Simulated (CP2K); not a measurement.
# NEXAFS of acetonitrile from linear-response TDDFT

Aim: the absorption lines of gas-phase acetonitrile (C K and N K edges), atom by atom, and how they depend on functional, basis and the core-level correction.

Main program and level: CP2K 2026.2; linear-response TDDFT with core-valence separation, all-electron GAPW.

Most raw output is cut from this account.

## 1. The structure

Bond lengths: C1–C2 1.462 Å, C2–N3 1.160 Å, C1–H4 1.094 Å, C1–H5 1.094 Å, C1–H6 1.094 Å. Angles: C1–C2–N3 180.0°, C2–C1–H4 110.8°, C2–C1–H5 110.8°, C2–C1–H6 110.8°, H4–C1–H5 108.1°, H4–C1–H6 108.1°, H5–C1–H6 108.1°.

## 2. Geometry

The start structure is a rough guess, built from the bonding pattern.

run.inp

```
&GLOBAL
  PROJECT mol
  RUN_TYPE GEO_OPT
  PRINT_LEVEL LOW
  PREFERRED_DIAG_LIBRARY SCALAPACK
&END GLOBAL
&MOTION
  &GEO_OPT
    OPTIMIZER BFGS
    MAX_ITER 60
    MAX_FORCE 6.0E-4
    MAX_DR 6.0E-3
    RMS_DR 3.0E-3
  &END GEO_OPT
&END MOTION
&FORCE_EVAL
  &DFT
    BASIS_SET_FILE_NAME BASIS_MOLOPT_UZH
    POTENTIAL_FILE_NAME POTENTIAL_UZH
    CHARGE 0
    &MGRID
      CUTOFF 320
      REL_CUTOFF 40
    &END MGRID
    &SCF
      EPS_SCF 1.0E-6
      MAX_SCF 60
    &END SCF
    &XC
      &XC_FUNCTIONAL PBE
      &END XC_FUNCTIONAL
    &END XC
  &END DFT
  &SUBSYS
    &CELL
      ABC 11 11 11
      PERIODIC XYZ
    &END CELL
    &TOPOLOGY
      &CENTER_COORDINATES
      &END CENTER_COORDINATES
    &END TOPOLOGY
    &COORD
      C    -0.486200    0.003700   -0.008000
      C     0.975400   -0.007500    0.016100
      N     2.135500   -0.016400    0.035300
      H    -0.869600   -0.759100   -0.692200
      H    -0.893000   -0.197300    0.987500
      H    -0.862100    0.976500   -0.338700
    &END COORD
    &KIND C
      BASIS_SET TZV2P-MOLOPT-PBE-GTH-q4
      POTENTIAL GTH-PBE-q4
    &END KIND
    &KIND N
      BASIS_SET TZV2P-MOLOPT-PBE-GTH-q5
      POTENTIAL GTH-PBE-q5
    &END KIND
    &KIND H
      BASIS_SET TZV2P-MOLOPT-PBE-GTH-q1
      POTENTIAL GTH-PBE-q1
    &END KIND
  &END SUBSYS
&END FORCE_EVAL
```

The run is started by

```bash
$ OMP_NUM_THREADS=2 cp2k.psmp -i run.inp -o run.out
```

Elapsed: 3 min, on 2 threads of Arm Neoverse V2, shared host; peak memory 0.74 GiB.

The optimisation converged. Bond lengths (Å): C1–C2 1.456, C2–N3 1.164, C–H 1.098.

## 3. C K edge, PBEh(45%), aug-cc-pVTZ

One atom of each bonding pattern is excited: C1 (bonded to C and 3 H) and C2 (bonded to C and N).

run.inp

```
&GLOBAL
  PROJECT mol
  RUN_TYPE ENERGY
  PRINT_LEVEL LOW
  PREFERRED_DIAG_LIBRARY SCALAPACK
&END GLOBAL
&FORCE_EVAL
  &DFT
    BASIS_SET_FILE_NAME EMSL_BASIS_SETS
    POTENTIAL_FILE_NAME POTENTIAL
    AUTO_BASIS RI_XAS MEDIUM
    CHARGE 0
    &MGRID
      CUTOFF 300
      REL_CUTOFF 50
      NGRIDS 5
    &END MGRID
    &QS
      METHOD GAPW
    &END QS
    &POISSON
      PERIODIC NONE
      PSOLVER WAVELET
    &END POISSON
    &SCF
      SCF_GUESS ATOMIC
      EPS_SCF 1.0E-07
      MAX_SCF 60
    &END SCF
    &XC
      &XC_FUNCTIONAL
        &HYB_GGA_XC_PBEH
          _BETA 0.45
        &END HYB_GGA_XC_PBEH
      &END XC_FUNCTIONAL
      &HF
        FRACTION 0.45
        &MEMORY
          MAX_MEMORY 3000
        &END MEMORY
      &END HF
    &END XC
    &XAS_TDP
      &DONOR_STATES
        DEFINE_EXCITED BY_INDEX
        ATOM_LIST 1 2
        STATE_TYPES 1s 1s
        N_SEARCH 3
        LOCALIZE
      &END DONOR_STATES
      TAMM_DANCOFF T
      N_EXCITED 30
      GRID C 150 200
      &KERNEL
        RI_REGION 3
        &XC_FUNCTIONAL
          &HYB_GGA_XC_PBEH
            _BETA 0.45
          &END HYB_GGA_XC_PBEH
        &END XC_FUNCTIONAL
        &EXACT_EXCHANGE
          FRACTION 0.45
        &END EXACT_EXCHANGE
      &END KERNEL
    &END XAS_TDP
    &LOCALIZE
    &END LOCALIZE
  &END DFT
  &SUBSYS
    &CELL
      ABC 12 12 12
      PERIODIC NONE
    &END CELL
    &TOPOLOGY
      &CENTER_COORDINATES
      &END CENTER_COORDINATES
    &END TOPOLOGY
    &COORD
      C    -0.487175    0.008361   -0.035157
      C     0.964343   -0.020286    0.072303
      N     2.125382   -0.037774    0.155097
      H    -0.831904   -0.750669   -0.749575
      H    -0.948159   -0.193892    0.940421
      H    -0.822488    0.994260   -0.383088
    &END COORD
    &KIND C
      BASIS_SET aug-cc-pVTZ
      POTENTIAL ALL
    &END KIND
    &KIND N
      BASIS_SET aug-cc-pVTZ
      POTENTIAL ALL
    &END KIND
    &KIND H
      BASIS_SET aug-cc-pVTZ
      POTENTIAL ALL
    &END KIND
  &END SUBSYS
&END FORCE_EVAL
```

It took 60 s on 2 threads; peak memory 2.4 GiB.

207 basis functions. The leading line of an atom is its first one with 35 % of the strongest within 2.5 eV of its lowest line over the strength cut. The first lines with a strength over 0.0015, states within 0.01 eV together:

```csv
atom,energy (eV),states,"strength, one atom"
C1 (bonded to C and 3 H),284.73,2,0.0262
,285.95,2,0.0229
,286.60,1,0.0406
,287.28,2,0.0122
,287.77,2,0.0222
,287.92,2,0.0055
,288.28,1,0.0138
C2 (bonded to C and N),282.23,2,0.1157
,286.93,1,0.0063
,287.29,2,0.0100
,288.42,3,0.0055
,289.16,1,0.0030
,289.92,2,0.0024
,291.19,2,0.0153
```

On this uncorrected scale the thresholds (GW2X ionisation energy less its shift, from the run below) lie at C1 287.2 and C2 287.0 eV; lines above them are discretised continuum.

Broadened with Gaussians of full width 0.5 eV, alike atoms added (oscillator strength per eV; rows of zeros left out):

```csv
E (eV),sum,C1,C2
281.50,0.001,0.000,0.001
281.75,0.017,0.000,0.017
282.00,0.121,0.000,0.121
282.25,0.215,0.000,0.215
282.50,0.097,0.000,0.097
282.75,0.011,0.000,0.011
284.25,0.006,0.005,0.000
284.50,0.031,0.030,0.001
284.75,0.051,0.050,0.001
285.00,0.022,0.022,0.000
285.25,0.003,0.003,0.000
285.50,0.005,0.005,0.000
285.75,0.027,0.027,0.000
286.00,0.045,0.043,0.001
286.25,0.039,0.036,0.003
286.50,0.073,0.070,0.003
286.75,0.070,0.060,0.009
287.00,0.042,0.023,0.019
287.25,0.048,0.026,0.022
287.50,0.045,0.033,0.012
287.75,0.054,0.052,0.002
288.00,0.046,0.044,0.001
288.25,0.039,0.032,0.007
288.50,0.025,0.016,0.010
288.75,0.007,0.002,0.004
289.00,0.005,0.001,0.005
289.25,0.006,0.001,0.005
289.50,0.003,0.000,0.002
289.75,0.004,0.001,0.004
290.00,0.010,0.005,0.005
290.25,0.013,0.012,0.001
290.50,0.007,0.007,0.000
290.75,0.005,0.002,0.003
291.00,0.025,0.006,0.018
291.25,0.058,0.030,0.028
291.50,0.049,0.036,0.013
291.75,0.030,0.011,0.019
292.00,0.032,0.003,0.029
292.25,0.021,0.009,0.013
292.50,0.033,0.030,0.002
292.75,0.056,0.054,0.002
```

## 4. GW2X correction, C K edge

Changed: GW2X switched on. The orbitals of the earlier run with this functional and basis are copied in, so most of the SCF is skipped.

run.inp: that of step 3 with these lines changed.

```diff
@@ -25,3 +25,3 @@
     &SCF
-      SCF_GUESS ATOMIC
+      SCF_GUESS RESTART
       EPS_SCF 1.0E-07
@@ -64,2 +64,4 @@
       &END KERNEL
+      &GW2X
+      &END GW2X
     &END XAS_TDP
```

Wall time 29 s (2 threads); peak memory 2.6 GiB; 49 s of CPU time.

The closing ENERGY line (-131.965 Ha) differs from the SCF total energy (-132.646 Ha); it is printed after the GW2X step and isn't used here.

Against PBEh(45%) in aug-cc-pVTZ, the leading lines move by +5.34 eV (C1, to 290.07) and +5.30 eV (C2, to 287.53).

```csv
atom,GW2X shift (eV),core ionisation energy (eV),leading line (eV),term value (eV)
C1,5.34,292.55,290.07,2.48
C2,5.30,292.33,287.53,4.80
```

## 5. N K edge, PBEh(45%), aug-cc-pVTZ

One atom of each bonding pattern is excited: N3 (bonded to C).

run.inp: that of step 4 with these lines changed.

```diff
@@ -45,4 +45,4 @@
         DEFINE_EXCITED BY_INDEX
-        ATOM_LIST 1 2
-        STATE_TYPES 1s 1s
+        ATOM_LIST 3
+        STATE_TYPES 1s
         N_SEARCH 3
@@ -52,3 +52,3 @@
       N_EXCITED 30
-      GRID C 150 200
+      GRID N 150 200
       &KERNEL
@@ -64,4 +64,2 @@
       &END KERNEL
-      &GW2X
-      &END GW2X
     &END XAS_TDP
```

Elapsed: 20 s, on 2 threads; peak memory 2.3 GiB.

207 basis functions. The leading line of an atom is its first one with 35 % of the strongest within 2.5 eV of its lowest line over the strength cut. The first lines with a strength over 0.0015, states within 0.01 eV together:

```csv
atom,energy (eV),states,"strength, one atom"
N3 (bonded to C),395.30,2,0.1133
,399.56,3,0.0029
,400.73,2,0.0017
,400.85,1,0.0043
,402.00,1,0.0037
,402.77,2,0.0091
,402.87,1,0.0028
```

On this uncorrected scale the thresholds (GW2X ionisation energy less its shift, from the run below) lie at N3 400.3 eV; lines above them are discretised continuum.

Broadened with Gaussians of full width 0.5 eV, alike atoms added (oscillator strength per eV; rows of zeros left out):

```csv
E (eV),sum
394.75,0.008
395.00,0.079
395.25,0.207
395.50,0.136
395.75,0.022
396.00,0.001
398.25,0.001
398.50,0.001
399.25,0.002
399.50,0.005
399.75,0.004
400.00,0.001
400.25,0.001
400.50,0.005
400.75,0.011
401.00,0.008
401.25,0.002
401.50,0.001
401.75,0.004
402.00,0.008
402.25,0.006
402.50,0.010
402.75,0.024
403.00,0.022
403.25,0.009
403.50,0.001
404.50,0.002
404.75,0.015
405.00,0.024
405.25,0.011
405.50,0.002
405.75,0.002
406.00,0.001
406.25,0.001
406.75,0.001
407.00,0.006
```

## 6. GW2X correction, N K edge

Changed: GW2X switched on. The orbitals of the earlier run with this functional and basis are copied in, so most of the SCF is skipped.

run.inp: that of step 5 with these lines changed.

```diff
@@ -64,2 +64,4 @@
       &END KERNEL
+      &GW2X
+      &END GW2X
     &END XAS_TDP
```

It took 22 s on 2 threads; peak memory 2.5 GiB; 38 s of CPU time.

The closing ENERGY line (-131.965 Ha) differs from the SCF total energy (-132.646 Ha); it is printed after the GW2X step and isn't used here.

Against PBEh(45%) in aug-cc-pVTZ, the leading line moves by +3.77 eV, to 399.07 eV.

```csv
atom,GW2X shift (eV),core ionisation energy (eV),leading line (eV),term value (eV)
N3,3.78,404.05,399.07,4.98
```

## 7. Another functional, C K edge

Changed: functional from PBEh(45%) to PBE0.

run.inp: that of step 3 with these lines changed.

```diff
@@ -32,3 +32,2 @@
         &HYB_GGA_XC_PBEH
-          _BETA 0.45
         &END HYB_GGA_XC_PBEH
@@ -36,3 +35,3 @@
       &HF
-        FRACTION 0.45
+        FRACTION 0.25
         &MEMORY
@@ -57,3 +56,2 @@
           &HYB_GGA_XC_PBEH
-            _BETA 0.45
           &END HYB_GGA_XC_PBEH
@@ -61,3 +59,3 @@
         &EXACT_EXCHANGE
-          FRACTION 0.45
+          FRACTION 0.25
         &END EXACT_EXCHANGE
```

It took 55 s on 2 threads; peak memory 2.4 GiB.

Against PBEh(45%) in aug-cc-pVTZ, the leading lines move by -6.40 eV (C1, to 278.33) and -5.24 eV (C2, to 276.99); the strength of C1's goes from 0.0262 to 0.0087, so the two may not be the same state. The next line of C1 over the strength cut lies 1.02 eV higher, against 1.22.

## 8. Another functional, N K edge

Changed: functional from PBEh(45%) to BHandHLYP.

run.inp: that of step 5 with these lines changed.

```diff
@@ -25,3 +25,3 @@
     &SCF
-      SCF_GUESS RESTART
+      SCF_GUESS ATOMIC
       EPS_SCF 1.0E-07
@@ -31,8 +31,7 @@
       &XC_FUNCTIONAL
-        &HYB_GGA_XC_PBEH
-          _BETA 0.45
-        &END HYB_GGA_XC_PBEH
+        &HYB_GGA_XC_BHANDHLYP
+        &END HYB_GGA_XC_BHANDHLYP
       &END XC_FUNCTIONAL
       &HF
-        FRACTION 0.45
+        FRACTION 0.5
         &MEMORY
@@ -56,8 +55,7 @@
         &XC_FUNCTIONAL
-          &HYB_GGA_XC_PBEH
-            _BETA 0.45
-          &END HYB_GGA_XC_PBEH
+          &HYB_GGA_XC_BHANDHLYP
+          &END HYB_GGA_XC_BHANDHLYP
         &END XC_FUNCTIONAL
         &EXACT_EXCHANGE
-          FRACTION 0.45
+          FRACTION 0.5
         &END EXACT_EXCHANGE
```

Wall time 54 s (2 threads); peak memory 2.3 GiB; 95 s of CPU time.

Against PBEh(45%) in aug-cc-pVTZ, the leading line moves by +2.11 eV, to 397.41 eV; the strength of N3's goes from 0.1133 to 0.1207. The next line of N3 over the strength cut lies 4.47 eV higher, against 4.26.

## 9. GW2X on another functional, C K edge

Changed: functional from PBEh(45%) to PBE0 and GW2X switched on. The orbitals of the earlier run with this functional and basis are copied in, so most of the SCF is skipped.

run.inp: that of step 3 with these lines changed.

```diff
@@ -25,3 +25,3 @@
     &SCF
-      SCF_GUESS ATOMIC
+      SCF_GUESS RESTART
       EPS_SCF 1.0E-07
@@ -32,3 +32,2 @@
         &HYB_GGA_XC_PBEH
-          _BETA 0.45
         &END HYB_GGA_XC_PBEH
@@ -36,3 +35,3 @@
       &HF
-        FRACTION 0.45
+        FRACTION 0.25
         &MEMORY
@@ -57,3 +56,2 @@
           &HYB_GGA_XC_PBEH
-            _BETA 0.45
           &END HYB_GGA_XC_PBEH
@@ -61,5 +59,7 @@
         &EXACT_EXCHANGE
-          FRACTION 0.45
+          FRACTION 0.25
         &END EXACT_EXCHANGE
       &END KERNEL
+      &GW2X
+      &END GW2X
     &END XAS_TDP
```

Run time: 29 s. Hardware: 2 threads; peak memory 2.6 GiB.

The closing ENERGY line (-131.958 Ha) differs from the SCF total energy (-132.639 Ha); it is printed after the GW2X step and isn't used here.

Against PBEh(45%) in aug-cc-pVTZ, the leading lines move by +6.05 eV (C1, to 290.78) and +7.14 eV (C2, to 289.37). The next line of C1 over the strength cut lies 1.02 eV higher, against 1.22.

```csv
atom,GW2X shift (eV),core ionisation energy (eV),leading line (eV),term value (eV)
C1,12.45,292.24,290.78,1.46
C2,12.39,291.94,289.37,2.57
```

## 10. GW2X on another functional, N K edge

Changed: functional from PBEh(45%) to BHandHLYP and GW2X switched on. The orbitals of the earlier run with this functional and basis are copied in, so most of the SCF is skipped.

run.inp: that of step 5 with these lines changed.

```diff
@@ -31,8 +31,7 @@
       &XC_FUNCTIONAL
-        &HYB_GGA_XC_PBEH
-          _BETA 0.45
-        &END HYB_GGA_XC_PBEH
+        &HYB_GGA_XC_BHANDHLYP
+        &END HYB_GGA_XC_BHANDHLYP
       &END XC_FUNCTIONAL
       &HF
-        FRACTION 0.45
+        FRACTION 0.5
         &MEMORY
@@ -56,10 +55,11 @@
         &XC_FUNCTIONAL
-          &HYB_GGA_XC_PBEH
-            _BETA 0.45
-          &END HYB_GGA_XC_PBEH
+          &HYB_GGA_XC_BHANDHLYP
+          &END HYB_GGA_XC_BHANDHLYP
         &END XC_FUNCTIONAL
         &EXACT_EXCHANGE
-          FRACTION 0.45
+          FRACTION 0.5
         &END EXACT_EXCHANGE
       &END KERNEL
+      &GW2X
+      &END GW2X
     &END XAS_TDP
```

The job ended after 22 s (2 threads; peak memory 2.5 GiB; 38 s of CPU time).

The closing ENERGY line (-131.964 Ha) differs from the SCF total energy (-132.720 Ha); it is printed after the GW2X step and isn't used here.

Against PBEh(45%) in aug-cc-pVTZ, the leading line moves by +2.97 eV, to 398.27 eV. The next line of N3 over the strength cut lies 4.48 eV higher, against 4.26.

```csv
atom,GW2X shift (eV),core ionisation energy (eV),leading line (eV),term value (eV)
N3,0.86,403.80,398.27,5.53
```

## 11. Another basis, C K edge

Changed: basis from aug-cc-pVTZ to pc-1.

run.inp: that of step 3 with these lines changed.

```diff
@@ -86,3 +86,3 @@
     &KIND C
-      BASIS_SET aug-cc-pVTZ
+      BASIS_SET pc-1
       POTENTIAL ALL
@@ -90,3 +90,3 @@
     &KIND N
-      BASIS_SET aug-cc-pVTZ
+      BASIS_SET pc-1
       POTENTIAL ALL
@@ -94,3 +94,3 @@
     &KIND H
-      BASIS_SET aug-cc-pVTZ
+      BASIS_SET pc-1
       POTENTIAL ALL
```

Wall time 24 s (2 threads); peak memory 1 GiB; 36 s of CPU time.

Against PBEh(45%) in aug-cc-pVTZ, the leading lines move by +0.16 eV (C1, to 284.89) and +0.09 eV (C2, to 282.32). The next line of C1 over the strength cut lies 0.18 eV higher, against 1.22.

```csv
atom,energy (eV),states,"strength, one atom"
C1 (bonded to C and 3 H),284.89,2,0.0272
,285.07,1,0.0027
,286.71,2,0.0649
,286.97,1,0.0480
C2 (bonded to C and N),282.32,2,0.1215
,285.62,1,0.0017
,287.78,1,0.0130
,287.89,2,0.0039
```

## 12. The C K edge level by level

```csv
level,exact exchange (%),C1 (eV),C2 (eV)
PBE0,25,278.33,276.99
PBEh(45%),45,284.73,282.23
PBE0 + GW2X,25,290.78,289.37
PBEh(45%) + GW2X,45,290.07,287.53
```

Leading lines.

## 13. The N K edge level by level

```csv
level,exact exchange (%),N3 (eV)
PBEh(45%),45,395.30
BHandHLYP,50,397.41
PBEh(45%) + GW2X,45,399.07
BHandHLYP + GW2X,50,398.27
```

Leading lines.

## 14. What came out

| Item | Value |
| --- | --- |
| C 1s ionisation energy, PBEh(45%) + GW2X | C1 292.55 and C2 292.33 eV |
| N 1s ionisation energy, PBEh(45%) + GW2X | N3 404.05 eV |
| C K edge, leading lines, PBEh(45%) + GW2X | C1 290.07 eV and C2 287.53 eV |
| N K edge, leading lines, PBEh(45%) + GW2X | N3 399.07 eV |

At the C K edge the leading line of C1 moves from 278.3 eV (PBE0) to 284.7 eV (PBEh(45%)); with GW2X it lies at 290.8 eV (PBE0) and 290.1 eV (PBEh(45%)). At PBEh(45%) + GW2X the leading lines run from C2 (bonded to C and N) to C1 (bonded to C and 3 H) over 2.54 eV. With GW2X the ionisation energy of N3 follows the functional less (404.05 and 403.80 eV) than the term value does (4.98 and 5.53 eV). At the N K edge the leading line of N3 moves from 395.3 eV (PBEh(45%)) to 397.4 eV (BHandHLYP); with GW2X it lies at 399.1 eV (PBEh(45%)) and 398.3 eV (BHandHLYP). Lines are vertical, at one geometry, with no vibrational structure. GW2X ionisation energies and lines can be off by 1 to 2 eV either way, and a good line position may hide errors that cancel. These values hold no scalar relativity, about 0.1 eV for C 1s. Rydberg lines, and the discretised continuum above threshold, depend on the basis and the box.

[Logs are printed without paths, hosts, clocks, repeated set-up lines and the standing remarks that a program may print on its own settings, such as how far it seeks lower states.]

[Hosts, paths, dates, database ids (printed as entryN), source tags and the programs' standing remarks are cut or masked in the printed files.]
